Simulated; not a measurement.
# I(V) of Co(0001) / 3 layers hBN / Co(0001), part 3 of 3

How does Co(0001) / 3 layers hBN / Co(0001) conduct as the bias rises, and where does the voltage fall?

unnamed code; plane-wave DFT, PBE+D3(BJ), PAW files, collinear spin; relaxation of a short slab with its lowest layers held; PAW set soft_1 (the session's first sound run).

So far. Step 2 (Relaxation of a short slab): The largest force component on a free atom ends at 0.015 eV/Å, under the tolerance of 0.03, after 7 steps. Step 3 (The bias sweep): The biased cycles converged, and the potential of a lead differs from one period to the next by at most 21 meV, within some hundredths of an eV as wanted.

**5. The sweep with antiparallel moments**

The upper electrode's moments are turned round and all else is kept, so that majority electrons of one side must enter minority states of the other.

This step: plane-wave DFT, PBE, PAW files, collinear spin; density and current solved under bias between two reservoirs (Landauer), middle relaxed in a short slab, bulk layers laid on; PAW set soft_1.

Contents of input.yaml:

```yaml
crystal:
  lattice:
    - [2.5054, 0.0, 0.0]
    - [-1.2527, 2.1697400466, 0.0]
    - [0.0, 0.0, 71.259678537]
  atoms:
    - { symbol: Co, position: [0.0, 0.0, 0.0982322703], spin: 2.0 }
    - { symbol: Co, position: [0.3333333333, 0.6666666667, 0.1269252147], spin: 2.0 }
    - { symbol: Co, position: [0.0, 0.0, 0.1556181592], spin: 2.0 }
    - { symbol: Co, position: [0.3333333333, 0.6666666667, 0.1843111037], spin: 2.0 }
    - { symbol: Co, position: [0.0, 0.0, 0.2130040482], spin: 2.0 }
    - { symbol: Co, position: [0.3333333333, 0.6666666667, 0.2416969927], spin: 2.0 }
    - { symbol: Co, position: [0.0, 0.0, 0.2703899371], spin: 2.0 }
    - { symbol: Co, position: [0.3333333333, 0.6666666667, 0.2990828816], spin: 2.0 }
    - { symbol: Co, position: [0.0, 0.0, 0.3277758261], spin: 2.0 }
    - { symbol: Co, position: [0.3333333333, 0.6666666667, 0.3564687706], spin: 2.0 }
    - { symbol: Co, position: [0.0, 0.0, 0.3851617151], spin: 2.0 }
    - { symbol: Co, position: [0.3333333333, 0.6666666667, 0.4132452011], spin: 2.0 }
    - { symbol: Co, position: [0.0, 0.0, 0.4402697233], spin: 2.0 }
    - { symbol: "N", position: [0.0, 0.0, 0.4699029192] }
    - { symbol: B, position: [0.3333333333, 0.6666666667, 0.4681858355] }
    - { symbol: "N", position: [0.3333333333, 0.6666666667, 0.5140267905] }
    - { symbol: B, position: [0.0, 0.0, 0.5140335911] }
    - { symbol: "N", position: [0.0, 0.0, 0.5582142962] }
    - { symbol: B, position: [0.3333333333, 0.6666666667, 0.5599311729] }
    - { symbol: Co, position: [0.0, 0.0, 0.5878586483], spin: -2.0 }
    - { symbol: Co, position: [0.3333333333, 0.6666666667, 0.6148382849], spin: -2.0 }
    - { symbol: Co, position: [0.0, 0.0, 0.6435312294], spin: -2.0 }
    - { symbol: Co, position: [0.3333333333, 0.6666666667, 0.6722241739], spin: -2.0 }
    - { symbol: Co, position: [0.0, 0.0, 0.7009171184], spin: -2.0 }
    - { symbol: Co, position: [0.3333333333, 0.6666666667, 0.7296100629], spin: -2.0 }
    - { symbol: Co, position: [0.0, 0.0, 0.7583030073], spin: -2.0 }
    - { symbol: Co, position: [0.3333333333, 0.6666666667, 0.7869959518], spin: -2.0 }
    - { symbol: Co, position: [0.0, 0.0, 0.8156888963], spin: -2.0 }
    - { symbol: Co, position: [0.3333333333, 0.6666666667, 0.8443818408], spin: -2.0 }
    - { symbol: Co, position: [0.0, 0.0, 0.8730747853], spin: -2.0 }
    - { symbol: Co, position: [0.3333333333, 0.6666666667, 0.9017677297], spin: -2.0 }
magnetization:
  spin_polarized: true
kpoints:
  mp_grid: { grid: [9, 9, 1] }
hamiltonian:
  xc: pbe
  pseudopotentials: { kind: paw, paw: { folder: soft_1 } }
scf:
  occupations: { method: fermi_dirac, width: 0.1 }
  max_iter: 80
output:
  current_voltage:
    leads: [[4, 6], [25, 27]]
    bias: [0.25, 0.5, 1.0]
    kmesh: [24, 24]
    de: 0.036
    electrode_ends: [12, 19]
  write_potential: true
  write_density: true
  volumetric_format: npy
```

Launch:

```sh
$ dft run input.yaml --threads 4 --pin off --max-ram 15360MiB --backend cpu --events-out ev --progress --plain --runs-dir out
```

Numbers of over 12 decimals in the logs are rounded to 6 here.

Log:

```text
[...]
Crystal: 31 atoms, lattice volume = 387.372 Å³
Basis set: ecut = 420 eV, 7541 PW (Γ)
Bands: 300, of which v1, the nominal top of the filled ones, is band 225 counted from 1 (224 counted from 0)
Symmetry: 6 space group operations
[...]
k-points: 12 of 81 (time reversal used)
[...]
Starting moments: Σ|m| = 50 μB on 25 of 31 sites
[...]
SCF iter   1: F=—  HF=-129773.674335 eV  |F-HF|=—  |Δ(HF+E_count)|=         —  Δρ=5.13e-2 (↑5.13e-2 ↓5.11e-2)  dr2=6.25e1  dr2_m=9.80e-1  M=1.642 μB ∫|m|=45.691 μB  β_m=0.30  ethr=3.10e-3  ⟨swp⟩=6.2  Hψ=28630  notcnv=0  defer=604
[...]
SCF iter  16: F=-129778.664462 eV  HF=-129778.664463 eV  |F-HF|=4.56e-8  |Δ(HF+E_count)|=   8.38e-9  Δρ=1.26e-6 (↑1.26e-6 ↓1.25e-6)  dr2=4.87e-8  dr2_m=1.17e-9  M=1.595 μB ∫|m|=43.945 μB  ethr=2.06e-11  ⟨swp⟩=11.8  Hψ=38354  notcnv=0
SCF 1 converged in 16 iterations: F = -129778.664462 eV  dr2 = 4.87e-8
[...]
bias +0 V, iteration  1: dr2 1.53e-1 eV, mean Fermi level 13.3414 eV
bias +0 V, iteration  2: dr2 6.52e-2 eV, mean Fermi level 13.3431 eV
bias +0 V, iteration  3: dr2 7.93e-3 eV, mean Fermi level 13.3411 eV
bias +0 V, iteration  4: dr2 3.01e-3 eV, mean Fermi level 13.3462 eV
bias +0 V, iteration  5: dr2 1.71e-3 eV, mean Fermi level 13.3426 eV
bias +0 V, iteration  6: dr2 1.21e-4 eV, mean Fermi level 13.3428 eV
bias +0 V, iteration  7: dr2 4.51e-5 eV, mean Fermi level 13.3427 eV
bias +0 V, iteration  8: dr2 1.33e-5 eV, mean Fermi level 13.3432 eV
bias +0 V, iteration  9: dr2 5.16e-6 eV, mean Fermi level 13.3434 eV
bias +0 V, iteration 10: dr2 2.48e-6 eV, mean Fermi level 13.3434 eV
bias +0 V, iteration 11: dr2 2.20e-6 eV, mean Fermi level 13.3434 eV
bias +0 V, iteration 12: dr2 7.30e-7 eV, mean Fermi level 13.3434 eV
bias +0 V, iteration 13: dr2 6.42e-8 eV, mean Fermi level 13.3434 eV
bias +0.25 V, iteration  1: dr2 3.62e2 eV, mean Fermi level 13.3371 eV
bias +0.25 V, iteration  2: dr2 1.22e2 eV, mean Fermi level 13.3412 eV
bias +0.25 V, iteration  3: dr2 3.92e-1 eV, mean Fermi level 13.3390 eV
bias +0.25 V, iteration  4: dr2 1.08e-1 eV, mean Fermi level 13.3387 eV
bias +0.25 V, iteration  5: dr2 5.75e-2 eV, mean Fermi level 13.3425 eV
bias +0.25 V, iteration  6: dr2 4.17e-2 eV, mean Fermi level 13.3402 eV
bias +0.25 V, iteration  7: dr2 8.95e-3 eV, mean Fermi level 13.3406 eV
bias +0.25 V, iteration  8: dr2 6.45e-3 eV, mean Fermi level 13.3398 eV
bias +0.25 V, iteration  9: dr2 4.53e-3 eV, mean Fermi level 13.3403 eV
bias +0.25 V, iteration 10: dr2 2.91e-3 eV, mean Fermi level 13.3395 eV
bias +0.25 V, iteration 11: dr2 1.46e-4 eV, mean Fermi level 13.3398 eV
bias +0.25 V, iteration 12: dr2 9.16e-6 eV, mean Fermi level 13.3397 eV
bias +0.25 V, iteration 13: dr2 1.19e-5 eV, mean Fermi level 13.3397 eV
bias +0.25 V, iteration 14: dr2 4.84e-6 eV, mean Fermi level 13.3397 eV
bias +0.25 V, iteration 15: dr2 9.50e-7 eV, mean Fermi level 13.3397 eV
bias +0.25 V, iteration 16: dr2 9.97e-7 eV, mean Fermi level 13.3397 eV
bias +0.25 V, iteration 17: dr2 3.04e-7 eV, mean Fermi level 13.3397 eV
bias +0.25 V, iteration 18: dr2 8.97e-8 eV, mean Fermi level 13.3397 eV
bias +0.5 V, iteration  1: dr2 6.44e-6 eV, mean Fermi level 13.3360 eV
bias +0.5 V, iteration  2: dr2 2.62e-6 eV, mean Fermi level 13.3360 eV
bias +0.5 V, iteration  3: dr2 4.86e-6 eV, mean Fermi level 13.3360 eV
bias +0.5 V, iteration  4: dr2 3.20e-6 eV, mean Fermi level 13.3360 eV
bias +0.5 V, iteration  5: dr2 1.75e-7 eV, mean Fermi level 13.3360 eV
bias +0.5 V, iteration  6: dr2 6.84e-8 eV, mean Fermi level 13.3360 eV
bias +1 V, iteration  1: dr2 7.10e-5 eV, mean Fermi level 13.3287 eV
bias +1 V, iteration  2: dr2 7.54e-5 eV, mean Fermi level 13.3288 eV
bias +1 V, iteration  3: dr2 5.21e-5 eV, mean Fermi level 13.3289 eV
bias +1 V, iteration  4: dr2 8.71e-5 eV, mean Fermi level 13.3289 eV
bias +1 V, iteration  5: dr2 1.34e-5 eV, mean Fermi level 13.3291 eV
bias +1 V, iteration  6: dr2 6.87e-6 eV, mean Fermi level 13.3290 eV
bias +1 V, iteration  7: dr2 1.65e-6 eV, mean Fermi level 13.3290 eV
bias +1 V, iteration  8: dr2 3.83e-7 eV, mean Fermi level 13.3290 eV
bias +1 V, iteration  9: dr2 1.68e-7 eV, mean Fermi level 13.3290 eV
bias +1 V, iteration 10: dr2 3.80e-8 eV, mean Fermi level 13.3290 eV
transmission: 540 of 5368 steps passed
transmission: 1076 of 5368 steps passed
[...]
transmission: 5368 of 5368 steps passed
[...]
SCF converged after 16 iterations
Magnetization: 1.5948 μB (225.2974 up, 223.7026 down)
Absolute magnetization: 43.9944 μB (∫|ρ↑−ρ↓|, with the PAW one-centre terms)
[...]
Per-site moments (μB) at R_I (Å): [(1.770654, 1.033141), (1.689207, 1.033141), (1.650470, 1.033141), (1.659121, 1.033141), (1.655043, 1.033141), (1.653159, 1.033141), (1.656576, 1.033141), (1.660627, 1.033141), (1.654561, 1.033141), (1.663819, 1.033141), (1.643954, 1.018568), (1.633151, 0.993508), (1.564828, 0.871056), (0.00704425, 0.598809), (-0.00952567, 0.598809), (1.2046504128785168e-5, 0.596679), (-1.67734315196 [...]
Free energy (F): -129778.664462 eV
[...]
Internal energy: -129777.847481 eV  (E = F + TS)
E sigma→0 (E₀):  -129778.255972 eV
Entropy (-TS):   -0.816981 eV (-26.354 meV/atom)
Fermi energy:    13.338766 eV
[...]
--- Band table (eV; the first three rows and the last of 24) ---
  k-point 0 ↑: bands = [... 221 lower, 12.4465, 12.4648, 12.4648, 12.4876, 12.4876, 12.5331, 12.5331, 12.6158, ... 71 higher]
  k-point 1 ↑: bands = [... 221 lower, 12.5377, 12.5487, 12.5801, 12.6004, 12.6191, 12.6252, 12.6566, 12.7106, ... 71 higher]
  k-point 2 ↑: bands = [... 221 lower, 12.7604, 12.7680, 12.7751, 12.8258, 12.8982, 12.9822, 13.0698, 13.1379, ... 71 higher]
  k-point 11 ↓: bands = [... 221 lower, 13.9693, 14.0746, 14.1666, 14.1917, 14.2021, 14.2182, 14.2447, 14.2580, ... 71 higher]
--- Current–voltage curve ---
[...]
electrodes : end at 31.37 and 41.89 Å
  density    : 322 bands, filled at a thermal energy of 1.000e-1 eV; current at 300 K
[...]
+0.25     3.7132e-9           4.2491e-9            3.7175e-9      1.1444e-11     +0.250           1.94e-3           20.9   18
      +0.5     8.2438e-9           8.2502e-9            8.2384e-9      5.8444e-10     +0.499           3.88e-3           21.0   6
[...]
At 0 V the conductance is 1.4212e-8 S, 2.6144e11 S/m².
```

It took 43 min on 4 threads of Arm Neoverse V1, shared host; peak memory 4.3 GiB; 2.7 h of CPU time.

Numbers from this step:

```yaml
magnetization: 1.595 μB
absolute_magnetization: 43.99 μB
conductance_at_0_v: 2.61e11 S/m²
conductance_at_0_v_per_cell: 1.83e-4 G₀
current_at_0p25_v: 3.71e-9 A
current_at_0p5_v: 8.24e-9 A
voltage_drop_at_0p5_v: 0.4990 V
current_at_1_v: 2.46e-8 A
voltage_drop_at_1_v: 0.9980 V
i_v_at_the_lowest_positive_bias_per_cell: 1.92e-4 G₀
```

Cell area 5.436 Å². Current through one cell against bias:

| bias (V) | I (nA) | current ampere up (nA) | current_ampere down (nA) |
| --- | --- | --- | --- |
| 0.000 | 0 | 0 | 0 |
| 0.250 | 3.71 | 2.16 | 1.55 |
| 0.500 | 8.24 | 5.52 | 2.73 |
| 1.000 | 24.6 | 17.0 | 7.57 |

Curves for up to five of the biases; the window between the two Fermi levels is ±V/2. Table of transmission per spin, zone mean, spin up by energy, zero at the mean Fermi level; read off at these points:

| energy (eV) | 0 V | 0.25 V | 0.5 V | 1 V |
| --- | --- | --- | --- | --- |
| -0.792 | - | - | - | 1.5e-4 |
| -0.720 | - | - | - | 1.7e-4 |
| -0.648 | - | - | - | 1.9e-4 |
| -0.540 | - | - | 2.3e-4 | 1.6e-4 |
| -0.468 | - | - | 2.8e-4 | 2.3e-4 |
| -0.396 | - | 1.2e-4 | 3.1e-4 | 2.6e-4 |
| -0.324 | - | 1.7e-4 | 2.0e-4 | 3.0e-4 |
| -0.252 | 1.7e-4 | 2.1e-4 | 1.7e-4 | 2.6e-4 |
| -0.144 | 1.9e-4 | 1.9e-4 | 2.1e-4 | 3.8e-4 |
| -0.072 | 2.2e-4 | 2.0e-4 | 2.3e-4 | 3.4e-4 |
| 0.000 | 1.9e-4 | 2.3e-4 | 2.5e-4 | 4.4e-4 |
| 0.072 | 2.0e-4 | 2.3e-4 | 3.3e-4 | 5.1e-4 |
| 0.144 | 2.5e-4 | 2.7e-4 | 3.4e-4 | 4.9e-4 |
| 0.252 | 2.6e-4 | 3.8e-4 | 4.8e-4 | 4.4e-4 |
| 0.324 | - | 4.0e-4 | 5.6e-4 | 5.5e-4 |
| 0.396 | - | 4.9e-4 | 5.4e-4 | 6.8e-4 |
| 0.468 | - | - | 4.2e-4 | 8.5e-4 |
| 0.540 | - | - | 4.9e-4 | 7.8e-4 |
| 0.648 | - | - | - | 8.3e-4 |
| 0.720 | - | - | - | 8.5e-4 |
| 0.792 | - | - | - | 8.8e-4 |

Curves for up to five of the biases; the window between the two Fermi levels is ±V/2. The transmission per spin, zone mean, spin down by energy, zero at the mean Fermi level; read off at these points:

| energy (eV) | 0 V | 0.25 V | 0.5 V | 1 V |
| --- | --- | --- | --- | --- |
| -0.792 | - | - | - | 2.4e-4 |
| -0.720 | - | - | - | 2.8e-4 |
| -0.648 | - | - | - | 2.5e-4 |
| -0.540 | - | - | 3.8e-4 | 2.0e-4 |
| -0.468 | - | - | 1.8e-4 | 2.8e-4 |
| -0.396 | - | 7.7e-5 | 1.4e-4 | 2.5e-4 |
| -0.324 | - | 7.3e-5 | 1.7e-4 | 3.1e-4 |
| -0.252 | 1.6e-4 | 1.0e-4 | 6.7e-5 | 1.8e-4 |
| -0.216 | 1.9e-4 | 6.3e-5 | 4.8e-5 | 1.7e-4 |
| -0.144 | 1.6e-4 | 1.2e-4 | 8.8e-5 | 1.6e-4 |
| -0.072 | 1.7e-4 | 1.8e-4 | 1.1e-4 | 2.4e-4 |
| 0.000 | 1.6e-4 | 1.6e-4 | 1.6e-4 | 1.1e-4 |
| 0.072 | 1.9e-4 | 1.7e-4 | 1.7e-4 | 1.5e-4 |
| 0.144 | 2.4e-4 | 1.9e-4 | 2.3e-4 | 1.1e-4 |
| 0.252 | 2.7e-4 | 2.6e-4 | 2.0e-4 | 1.8e-4 |
| 0.324 | - | 2.5e-4 | 2.4e-4 | 1.8e-4 |
| 0.396 | - | 3.1e-4 | 2.8e-4 | 2.7e-4 |
| 0.468 | - | - | 2.6e-4 | 2.2e-4 |
| 0.540 | - | - | 3.3e-4 | 2.5e-4 |
| 0.648 | - | - | - | 3.1e-4 |
| 0.720 | - | - | - | 2.7e-4 |
| 0.792 | - | - | - | 3.5e-4 |

Open channels of the leads at 0 V, zone mean against energy, zero at the Fermi level:

| energy (eV) | channels left up | channels_left down | channels right up | channels_right down |
| --- | --- | --- | --- | --- |
| -0.288 | 0.533 | 1.23 | 1.23 | 0.533 |
| -0.252 | 0.531 | 1.26 | 1.26 | 0.531 |
| -0.216 | 0.531 | 1.29 | 1.29 | 0.531 |
| -0.180 | 0.594 | 1.26 | 1.26 | 0.594 |
| -0.144 | 0.562 | 1.27 | 1.29 | 0.562 |
| -0.108 | 0.583 | 1.28 | 1.28 | 0.583 |
| -0.072 | 0.583 | 1.24 | 1.24 | 0.583 |
| -0.036 | 0.583 | 1.30 | 1.30 | 0.583 |
| 0.000 | 0.583 | 1.28 | 1.28 | 0.583 |
| 0.036 | 0.583 | 1.32 | 1.32 | 0.583 |
| 0.072 | 0.573 | 1.28 | 1.28 | 0.573 |
| 0.108 | 0.573 | 1.31 | 1.31 | 0.573 |
| 0.144 | 0.562 | 1.31 | 1.31 | 0.562 |
| 0.180 | 0.542 | 1.26 | 1.26 | 0.542 |
| 0.216 | 0.562 | 1.22 | 1.22 | 0.562 |
| 0.252 | 0.604 | 1.24 | 1.24 | 0.604 |
| 0.288 | 0.604 | 1.20 | 1.20 | 0.604 |

The Hartree potential energy less that at 0 V, planar mean by z:

| z (Å) | 0.25 V (eV) | 0.5 V (eV) | 1 V (eV) |
| --- | --- | --- | --- |
| 0 | -0.0032 | -0.0066 | -0.016 |
| 2 | 0.0442 | 0.0883 | 0.176 |
| 4 | 0.0908 | 0.182 | 0.364 |
| 6 | 0.122 | 0.244 | 0.488 |
| 8 | 0.121 | 0.243 | 0.486 |
| 10 | 0.121 | 0.243 | 0.486 |
| 12 | 0.121 | 0.243 | 0.486 |
| 14 | 0.121 | 0.243 | 0.486 |
| 16 | 0.121 | 0.243 | 0.485 |
| 18 | 0.121 | 0.242 | 0.485 |
| 20 | 0.121 | 0.242 | 0.485 |
| 22 | 0.121 | 0.243 | 0.485 |
| 24 | 0.121 | 0.243 | 0.486 |
| 26 | 0.121 | 0.243 | 0.486 |
| 28 | 0.121 | 0.243 | 0.486 |
| 30 | 0.121 | 0.242 | 0.484 |
| 32 | 0.119 | 0.238 | 0.477 |
| 34 | 0.0997 | 0.200 | 0.400 |
| 36 | 0.00543 | 0.0113 | 0.0249 |
| 38 | -0.0436 | -0.0866 | -0.170 |
| 40 | -0.115 | -0.230 | -0.459 |
| 42 | -0.129 | -0.257 | -0.514 |
| 44 | -0.128 | -0.257 | -0.513 |
| 46 | -0.129 | -0.257 | -0.514 |
| 48 | -0.129 | -0.257 | -0.514 |
| 50 | -0.128 | -0.257 | -0.514 |
| 52 | -0.128 | -0.256 | -0.512 |
| 54 | -0.128 | -0.256 | -0.512 |
| 56 | -0.129 | -0.257 | -0.514 |
| 58 | -0.129 | -0.257 | -0.514 |
| 60 | -0.129 | -0.258 | -0.514 |
| 62 | -0.129 | -0.258 | -0.514 |
| 64 | -0.128 | -0.256 | -0.512 |
| 66 | -0.122 | -0.244 | -0.495 |
| 68 | -0.0796 | -0.160 | -0.327 |
| 70 | -0.0327 | -0.0661 | -0.137 |

The conductance at 0 V is 2.6e11 S/m², 55 % under the 5.8e11 S/m² of the last finished run.

**6. Differences of the sweep**

This step: plane-wave DFT, PBE, PAW files, collinear spin; density and current solved under bias between two reservoirs (Landauer), differences of the sweep; PAW set soft_1.

dI/dV by differences against bias:

| bias (V) | dI/dV by differences (G0 a cell) |
| --- | --- |
| 0.125 | 1.9e-4 |
| 0.375 | 2.3e-4 |
| 0.750 | 4.2e-4 |

**7. Magnetoresistance at zero bias**

This step: plane-wave DFT, PBE, PAW files, collinear spin; density and current solved under bias between two reservoirs (Landauer), middle relaxed in a short slab, bulk layers laid on; (parallel - antiparallel) / antiparallel; PAW set soft_1.

Numbers from this step:

```
parallel                 : 5.78e11
antiparallel             : 2.61e11
tunnel magnetoresistance : 121.1 %
```

The parallel state passes 2.21 times what the antiparallel one does.

**8. Magnetoresistance at 0.5 V**

Numbers from this step:

* parallel: 1.46e-8
* antiparallel: 8.24e-9
* tunnel magnetoresistance: 77.23 %

The parallel state passes 1.77 times what the antiparallel one does.

**9. Magnetoresistance at 1 V**

This step gave:

```
parallel                 : 2.61e-8
antiparallel             : 2.46e-8
tunnel magnetoresistance : 6.103 %
```

The parallel state passes 1.06 times what the antiparallel one does.

**10. Results**

```
conductance at 0 V, parallel moments               : 5.8e11 S/m²
current density at 0.25 V, parallel moments        : 1.43e11 A/m²
current density at 0.5 V, parallel moments         : 2.69e11 A/m²
current density at 1 V, parallel moments           : 4.80e11 A/m²
voltage drop at 1 V, parallel moments              : 0.998 V
tunnel magnetoresistance (at zero bias)            : 121 %
tunnel magnetoresistance (of the current at 0.5 V) : 77.2 %
tunnel magnetoresistance (of the current at 1 V)   : 6.10 %
```

**Reading.** With parallel moments the junction passes 4.8e11 A/m² at 1 V and has a conductance of 5.8e11 S/m² at 0 V; the magnetoresistance at zero bias is 121 %. With 4.1e-4 G0 per surface cell the junction is in the tunnelling regime. 99.8 % of the bias falls between the cuts in the two leads at 1 V, the rest at the reservoirs. I/V changes by a factor of 0.84 from 0.25 to 1 V: the curve is sublinear. The program's estimate of what unresolved edges and levels may hide is 0.53 times the current at worst; it passes a fifth at 0.25 and 1 V, so those currents, and ratios taken from them, are uncertain by as much. On every other k-point the current of the parallel run differs by up to 1.7 % (at 0.25 V), a sign, though no proof, that the mesh serves. On every other k-point the current of the antiparallel run differs by up to 14 % (at 0.25 V), so the mesh isn't converged. There the estimate for unresolved edges and levels reaches 0.33 times the current. The magnetoresistance goes from 121 % at zero bias to 6.1 % at the largest bias. Spin flips, magnons and disorder, which lower it in experiments, are absent. A semilocal functional makes the barrier's gap too small, which is expected to leave the current too high. One magnetic start was tried for each arrangement, and the two spins conduct in parallel without mixing. The hBN is strained by 0.056 % in plane.

[Logs are printed without paths, hosts, clocks, repeated set-up lines and the standing remarks that a program may print on its own settings, such as how far it seeks lower states.]

[Hosts, paths, dates, database ids (printed as entryN), source tags and the programs' standing remarks are cut or masked in the printed files.]
